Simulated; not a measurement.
## 2H-CrOSe bilayer, AA: dipole of the cell against applied field, fitted and tested on a withheld row

System: 2H-CrOSe bilayer, AA, 2 Se, 2 Cr and 2 O in the cell. Cell as run: a = 2.901, b = 2.901, c = 26.552 Å, angles 90.0, 90.0, 120.0°, 6 atoms. From the study “2H-CrOSe bilayer (AA) in a perpendicular field”.

Method: plane-wave DFT, PBE-D3(BJ), built-in PAW; response to a field along the normal, atoms held. There is no gap over 0.03 eV, with or without the field. The main runs have no spin polarisation; a magnetic state could lie lower and would change these results. The field series itself is without spin-orbit coupling.

Results; the value marked ? is withheld:

```
applied field (V/Å)  dipole of the cell (e·Å)
              -0.05                   -0.1338
                  0                         ?
               0.05                   -0.0924
                0.1                   -0.0717
                0.2                   -0.0302
                0.3                    0.0113
```

Q: Fit the rows given and predict the dipole of the cell at applied field = 0 V/Å.

**Law.** In a weak field the induced dipole is proportional to the field, so the points should lie on a straight line whose intercept is the permanent dipole. In symbols, p = c0 + c1 F, with dipole of the cell in e·Å.

**Fit.** Least squares on 5 rows: the means are 0.12 for F and -0.06336 for the value; the sums about the means are Sxx = 0.073 and Sxy = 0.030266. So c1 = Sxy/Sxx = 0.414603 and c0 = -0.06336 − c1 × 0.12 = -0.113112.

```
applied field (V/Å)  computed       fit  computed − fit
              -0.05   -0.1338  -0.13384         0.00004
               0.05   -0.0924  -0.09238        -0.00002
                0.1   -0.0717  -0.07165        -0.00005
                0.2   -0.0302  -0.03019        -0.00001
                0.3    0.0113   0.01127         0.00003
```

The slope, 0.415 e Å²/V, is the response of the cell; times 14.40 eV Å it is a polarisability volume α of 5.97 Å³. Over the cell's area of 7.288 Å², 4πα/A = 10.3 Å, which in a slab model is d (1 − 1/ε).

**Prediction.** At applied field = 0 V/Å the law predicts -0.11311 e·Å. The computed value is -0.1131 e·Å, within one unit of its last digit of the prediction. The row lies between fitted rows, so this is an interpolation. The miss is of the size of the rounding of the printed values.

Wall times in the study that this comes from, which may hold more runs than are used here (PBE-D3(BJ), CrSeO, 6 atoms, k-mesh 18×18×1, cutoff 420 eV), all on 4 threads of Arm Neoverse N1, shared host:

| run | runs | wall time |
| --- | --- | --- |
| SCF, bands and DOS | 2 | 66 to 68 s each |
| SCF and bands | 4 | 48 to 62 s each |

[Logs are printed without paths, hosts, clocks, repeated set-up lines and the standing remarks that a program may print on its own settings, such as how far it seeks lower states.]

[Hosts, paths, dates, database ids (printed as entryN), source tags and the programs' standing remarks are cut or masked in the printed files.]

[Maps of the electrostatic potential energy from the program leave out the sawtooth potential of an applied field or a dipole correction, so their vacuum need not be flat; planar profiles and work functions include it.]
